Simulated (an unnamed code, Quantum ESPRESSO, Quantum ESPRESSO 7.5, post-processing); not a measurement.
# Ballistic transmission: Pb chain with one bond drawn out by 0.6 Å

Aim: the zero-bias transmission with pwcond for this junction: Pb chain with one bond drawn out by 0.6 Å.

Method: plane-wave DFT, LDA, GBRV ultrasoft pseudopotentials (cross-check by the unnamed code with PAW datasets), in Quantum ESPRESSO 7.5.

Report form: the programs' logs are mostly left out.

### Step 1. The starting structure

The cell holds 10 atoms: 10 Pb. Its edges and angles: a = 7.500 Å, b = 7.500 Å, c = 29.600 Å, α = 90.0°, β = 90.0°, γ = 90.0°. Regions: left lead, 5 atoms (5 Pb); right lead, 5 atoms (5 Pb). Vacuum lies along a and b. The structure is stacked along c, and the current runs across the ab planes.

### Step 2. SCF with pw.x

One periodic cell holds a stretch of lead, the junction and more lead; the atoms stay as built.

scf.in reads:

```
&control
  prefix = 'scf'
  outdir = './out'
  pseudo_dir = './pseudo'
  calculation = 'scf'
  tprnfor = .true.
/
&system
  ibrav = 0
  nat = 10
  ntyp = 1
  ecutwfc = 34
  ecutrho = 170
  occupations = 'smearing'
  smearing = 'mv'
  degauss = 0.01
/
&electrons
  conv_thr = 1e-07
  mixing_beta = 0.25
  electron_maxstep = 120
  mixing_mode = 'local-TF'
/
ATOMIC_SPECIES
  Pb  207.2000  pb_lda_v1.uspp.F.UPF
CELL_PARAMETERS angstrom
  7.50000000000000 0.00000000000000 0.00000000000000
  0.00000000000000 7.50000000000000 0.00000000000000
  0.00000000000000 0.00000000000000 29.60000000000000
ATOMIC_POSITIONS crystal
  Pb  0.500000000000 0.500000000000 0.000000000000
  Pb  0.500000000000 0.500000000000 0.097972972973
  Pb  0.500000000000 0.500000000000 0.195945945946
  Pb  0.500000000000 0.500000000000 0.293918918919
  Pb  0.500000000000 0.500000000000 0.391891891892
  Pb  0.500000000000 0.500000000000 0.510135135135
  Pb  0.500000000000 0.500000000000 0.608108108108
  Pb  0.500000000000 0.500000000000 0.706081081081
  Pb  0.500000000000 0.500000000000 0.804054054054
  Pb  0.500000000000 0.500000000000 0.902027027027
K_POINTS automatic
  1 1 3 0 0 0
```

On the command line:

```console
$ OMP_NUM_THREADS=1 mpirun -n 4 pw.x -nk 1 -in scf.in > scf.out
```

Hardware: 4 MPI ranks of Arm Neoverse V2, shared host.

This step gave:

```
free energy  : -22300.1716 eV
Fermi energy : -1.546 eV
```

The run needed 12 iterations to bring the estimated error under 1e-07 Ry; the largest force on any atom, held or free, is 0.26 eV/Å.

### Step 3. The open system

prefixt takes both regions from one run: the lead from 0 to bdl, the scattering region from bdl to bds (units of alat). ikind = 1 puts the same lead on both sides. The program's T_tot counts both spins in a run without spin; the tables below give T per spin.

cond.in reads:

```
&inputcond
  outdir = './out'
  prefixt = 'scf'
  tran_file = 'cond.dat'
  bdl = 0.7733333333
  bds = 3.9466666667
  ikind = 1
  ewind = 4.0
  epsproj = 1e-05
  nz1 = 7
  energy0 = 2.0
  denergy = -0.1
/
1
  0.00000000 0.00000000 1.00000000
41
```

On the command line:

```console
$ OMP_NUM_THREADS=1 mpirun -n 4 pwcond.x -in cond.in > cond.out
```

This step gave:

| Quantity | Value |
| --- | --- |
| lead channels at the Fermi level, one spin | 3 |
| transmission at the Fermi level, one spin | 2.517 |
| conductance | 2.517 G₀ |

Per spin. The open channels by energy, zero at the Fermi level:

```csv
energy (eV),open channels
-2.00,1
-1.90,1
-1.70,1
-1.60,1
-1.40,1
-1.30,1
-1.20,1
-1.00,1
-0.90,1
-0.80,1
-0.60,3
-0.50,3
-0.30,3
-0.20,3
-0.10,3
0.00,3
0.10,3
0.20,3
0.30,3
0.50,3
0.60,1
0.80,3
0.90,3
1.00,3
1.20,3
1.30,3
1.40,3
1.60,3
1.70,3
1.90,3
2.00,3
```

Per spin. The transmission by energy, zero at the Fermi level:

```csv
energy (eV),transmission
-2.00,0.654
-1.80,0.753
-1.60,0.796
-1.40,0.821
-1.20,0.838
-1.00,0.854
-0.90,0.861
-0.70,0.875
-0.50,1.57
-0.30,2.23
-0.10,2.54
0.00,2.52
0.10,2.46
0.30,2.38
0.50,2.31
0.70,2.24
0.90,2.16
1.00,2.13
1.20,2.09
1.40,2.06
1.60,2.05
1.80,2.05
2.00,2.07
```

At no point does T exceed the number of channels. That doesn't clear the run: at some energies its lead has fewer channels than the second code's.

### Step 4. Transmission with pwcond.x, with epsproj = 0.001

How much does a setting matter? One run is repeated with a change.

cond.w.in is the input of step 3 with these lines changed:

```diff
@@ -3,3 +3,3 @@
   prefixt = 'scf'
-  tran_file = 'cond.dat'
+  tran_file = 'cond.w.dat'
   bdl = 0.7733333333
@@ -8,3 +8,3 @@
   ewind = 4.0
-  epsproj = 1e-05
+  epsproj = 0.001
   nz1 = 7
```

On the command line:

```console
$ OMP_NUM_THREADS=1 mpirun -n 4 pwcond.x -in cond.w.in > cond.w.out
```

The changed values were drawn from a wide range, not chosen for quality; the comparison shows what they did here together.

Beside the run it was changed from:

```csv
quantity,this run,unchanged run,difference
"transmission at the Fermi level, one spin",2.523,2.517,0.0059
"lead channels at the Fermi level, one spin",3,3,0
```

Over all energies T moves by up to 1.3, at 0.6 eV, where the two runs count unlike lead channels.

The physical values in this table move by up to 0.23 %.

### Step 5. The same in the unnamed code

As a check, the same structure is run in the unnamed code.

Level of this step: plane-wave DFT, LDA, unnamed-code PAW (unnamed code).

input.yaml reads:

```yaml
crystal:
  lattice:
    - [7.5, 0.0, 0.0]
    - [0.0, 7.5, 0.0]
    - [0.0, 0.0, 29.6]
  atoms:
    - { symbol: Pb, position: [0.5, 0.5, 0.0] }
    - { symbol: Pb, position: [0.5, 0.5, 0.097972973] }
    - { symbol: Pb, position: [0.5, 0.5, 0.1959459459] }
    - { symbol: Pb, position: [0.5, 0.5, 0.2939189189] }
    - { symbol: Pb, position: [0.5, 0.5, 0.3918918919] }
    - { symbol: Pb, position: [0.5, 0.5, 0.5101351351] }
    - { symbol: Pb, position: [0.5, 0.5, 0.6081081081] }
    - { symbol: Pb, position: [0.5, 0.5, 0.7060810811] }
    - { symbol: Pb, position: [0.5, 0.5, 0.8040540541] }
    - { symbol: Pb, position: [0.5, 0.5, 0.902027027] }
kpoints:
  mp_grid: { grid: [1, 1, 4] }
hamiltonian:
  xc: lda
scf:
  occupations: { method: fermi_dirac, width: 0.1 }
  convergence: { dr2_threshold: 1.0e-08 }
output:
  transmission:
    leads: [[0, 1]]
    e_range: [-2.0, 2.0]
    de: 0.05
    kmesh: [1, 1]
    reduced_basis: true
  write_potential: true
  write_density: true
  volumetric_format: npy
```

On the command line:

```console
$ dft run input.yaml --threads 4 --pin off --max-ram 8192MiB --backend cpu --events-out ev --progress --plain --runs-dir out
```

Run time: 30 s. Hardware: 4 threads; peak memory 2.3 GiB.

Read from the output:

- free energy: -116006.6281 eV
- energy at zero smearing: -116006.4025 eV
- smearing term TS: 0.4513 eV
- Fermi energy: -1.578 eV
- symmetry operations: 16
- transmission at the Fermi level, one spin: 2.500
- step of the lead's Hamiltonian over a period: 14.9 meV

Per spin. The transmission by energy, zero at the Fermi level:

```csv
energy (eV),transmission
-2.00,0.726
-1.90,0.756
-1.80,0.778
-1.70,0.796
-1.55,0.816
-1.45,0.828
-1.35,0.838
-1.25,0.846
-1.15,0.854
-1.05,0.862
-0.90,0.871
-0.80,0.877
-0.70,0.910
-0.60,1.41
-0.50,1.76
-0.40,2.06
-0.25,2.36
-0.15,2.46
-0.05,2.50
0.00,2.5
0.05,2.49
0.15,2.45
0.25,2.40
0.40,2.31
0.50,2.26
0.60,2.21
0.70,2.18
0.80,2.15
0.90,2.12
1.05,2.10
1.15,2.10
1.25,2.09
1.35,2.09
1.45,2.09
1.55,2.09
1.70,2.09
1.80,2.09
1.90,2.09
2.00,2.08
```

Per spin. Open channels against energy, zero at the Fermi level:

```csv
energy (eV),open channels
-2.00,1
-1.85,1
-1.70,1
-1.60,1
-1.45,1
-1.30,1
-1.15,1
-1.05,1
-0.90,1
-0.75,1
-0.60,3
-0.50,3
-0.35,3
-0.20,3
-0.05,3
0.00,3
0.05,3
0.20,3
0.35,3
0.50,3
0.60,3
0.75,3
0.90,3
1.05,3
1.15,3
1.30,3
1.45,3
1.60,3
1.70,3
1.85,3
2.00,3
```

The unnamed code finds T = 2.50 against pwcond's 2.52.

### Step 6. All levels side by side

All levels:

```csv
step,T at the Fermi level (per spin),conductance (G0),r.m.s. T(E) from the first,CPU time of the step (s),peak memory (GiB)
unnamed code,2.5,-,0,112.8,2.301
pwcond,2.517,2.517,0.2137,-,-
"pwcond, changed setting",2.523,2.523,0.07632,-,-
```

Per spin. Table of transmission by energy, zero at the Fermi level:

```csv
energy (eV),unnamed code,pwcond,"pwcond, changed setting"
-2.00,0.726,0.654,0.652
-1.90,0.756,0.714,0.713
-1.70,0.796,0.778,0.778
-1.60,0.810,0.796,0.796
-1.40,0.833,0.821,0.820
-1.30,0.842,0.830,0.830
-1.20,0.850,0.838,0.838
-1.00,0.865,0.854,0.854
-0.90,0.871,0.861,0.861
-0.80,0.877,0.868,0.868
-0.60,1.41,1.16,1.10
-0.50,1.76,1.57,1.54
-0.30,2.28,2.23,2.19
-0.20,2.42,2.47,2.46
-0.10,2.49,2.54,2.54
0.00,2.5,2.52,2.52
0.10,2.48,2.46,2.47
0.20,2.43,2.41,2.42
0.30,2.37,2.38,2.38
0.50,2.26,2.31,2.32
0.60,2.21,0.910,2.19
0.80,2.15,2.20,2.21
0.90,2.12,2.16,2.17
1.00,2.11,2.13,2.14
1.20,2.09,2.09,2.09
1.30,2.09,2.07,2.07
1.40,2.09,2.06,2.06
1.60,2.09,2.05,2.05
1.70,2.09,2.05,2.05
1.90,2.09,2.06,2.06
2.00,2.08,2.07,2.07
```

### Step 7. The arithmetic

G = 2.52 × 77.48 µS = 195 µS a cell, a resistance of 5.13 kΩ.

### Step 8. What came out

- conductance from T at the Fermi level, a cell (G₀ = 2e²/h): 2.52 G₀
- lead channels per spin: 3.00
- the same conductance by the unnamed code: 2.50 G₀

**Reading.** The junction conducts 2.52 G₀ a cell at the Fermi level (LDA, GBRV ultrasoft). At the Fermi level the junction passes 84 % of what the leads offer. At the Fermi level pwcond and the unnamed code differ by 0.68 %, a close match. Over -2 to 2 eV, T lies between 0.65 and 2.5 per spin. pwcond's lead, cut out of the junction cell, has fewer channels than the unnamed code's near 0.6 eV, so its T is in doubt there. The geometry is as built, not relaxed, and the leads are short. Spin-orbit coupling is left out; depending on the atoms that carry the levels of interest, it can split and shift them by tenths of an eV to an eV or more.

[Logs are printed without paths, hosts, clocks, repeated set-up lines and the standing remarks that a program may print on its own settings, such as how far it seeks lower states.]

[Hosts, paths, dates, database ids (printed as entryN), source tags and the programs' standing remarks are cut or masked in the printed files.]

[Maps of the electrostatic potential energy from the unnamed code leave out the sawtooth potential of an applied field or a dipole correction, so their vacuum need not be flat; planar profiles and work functions include it.]
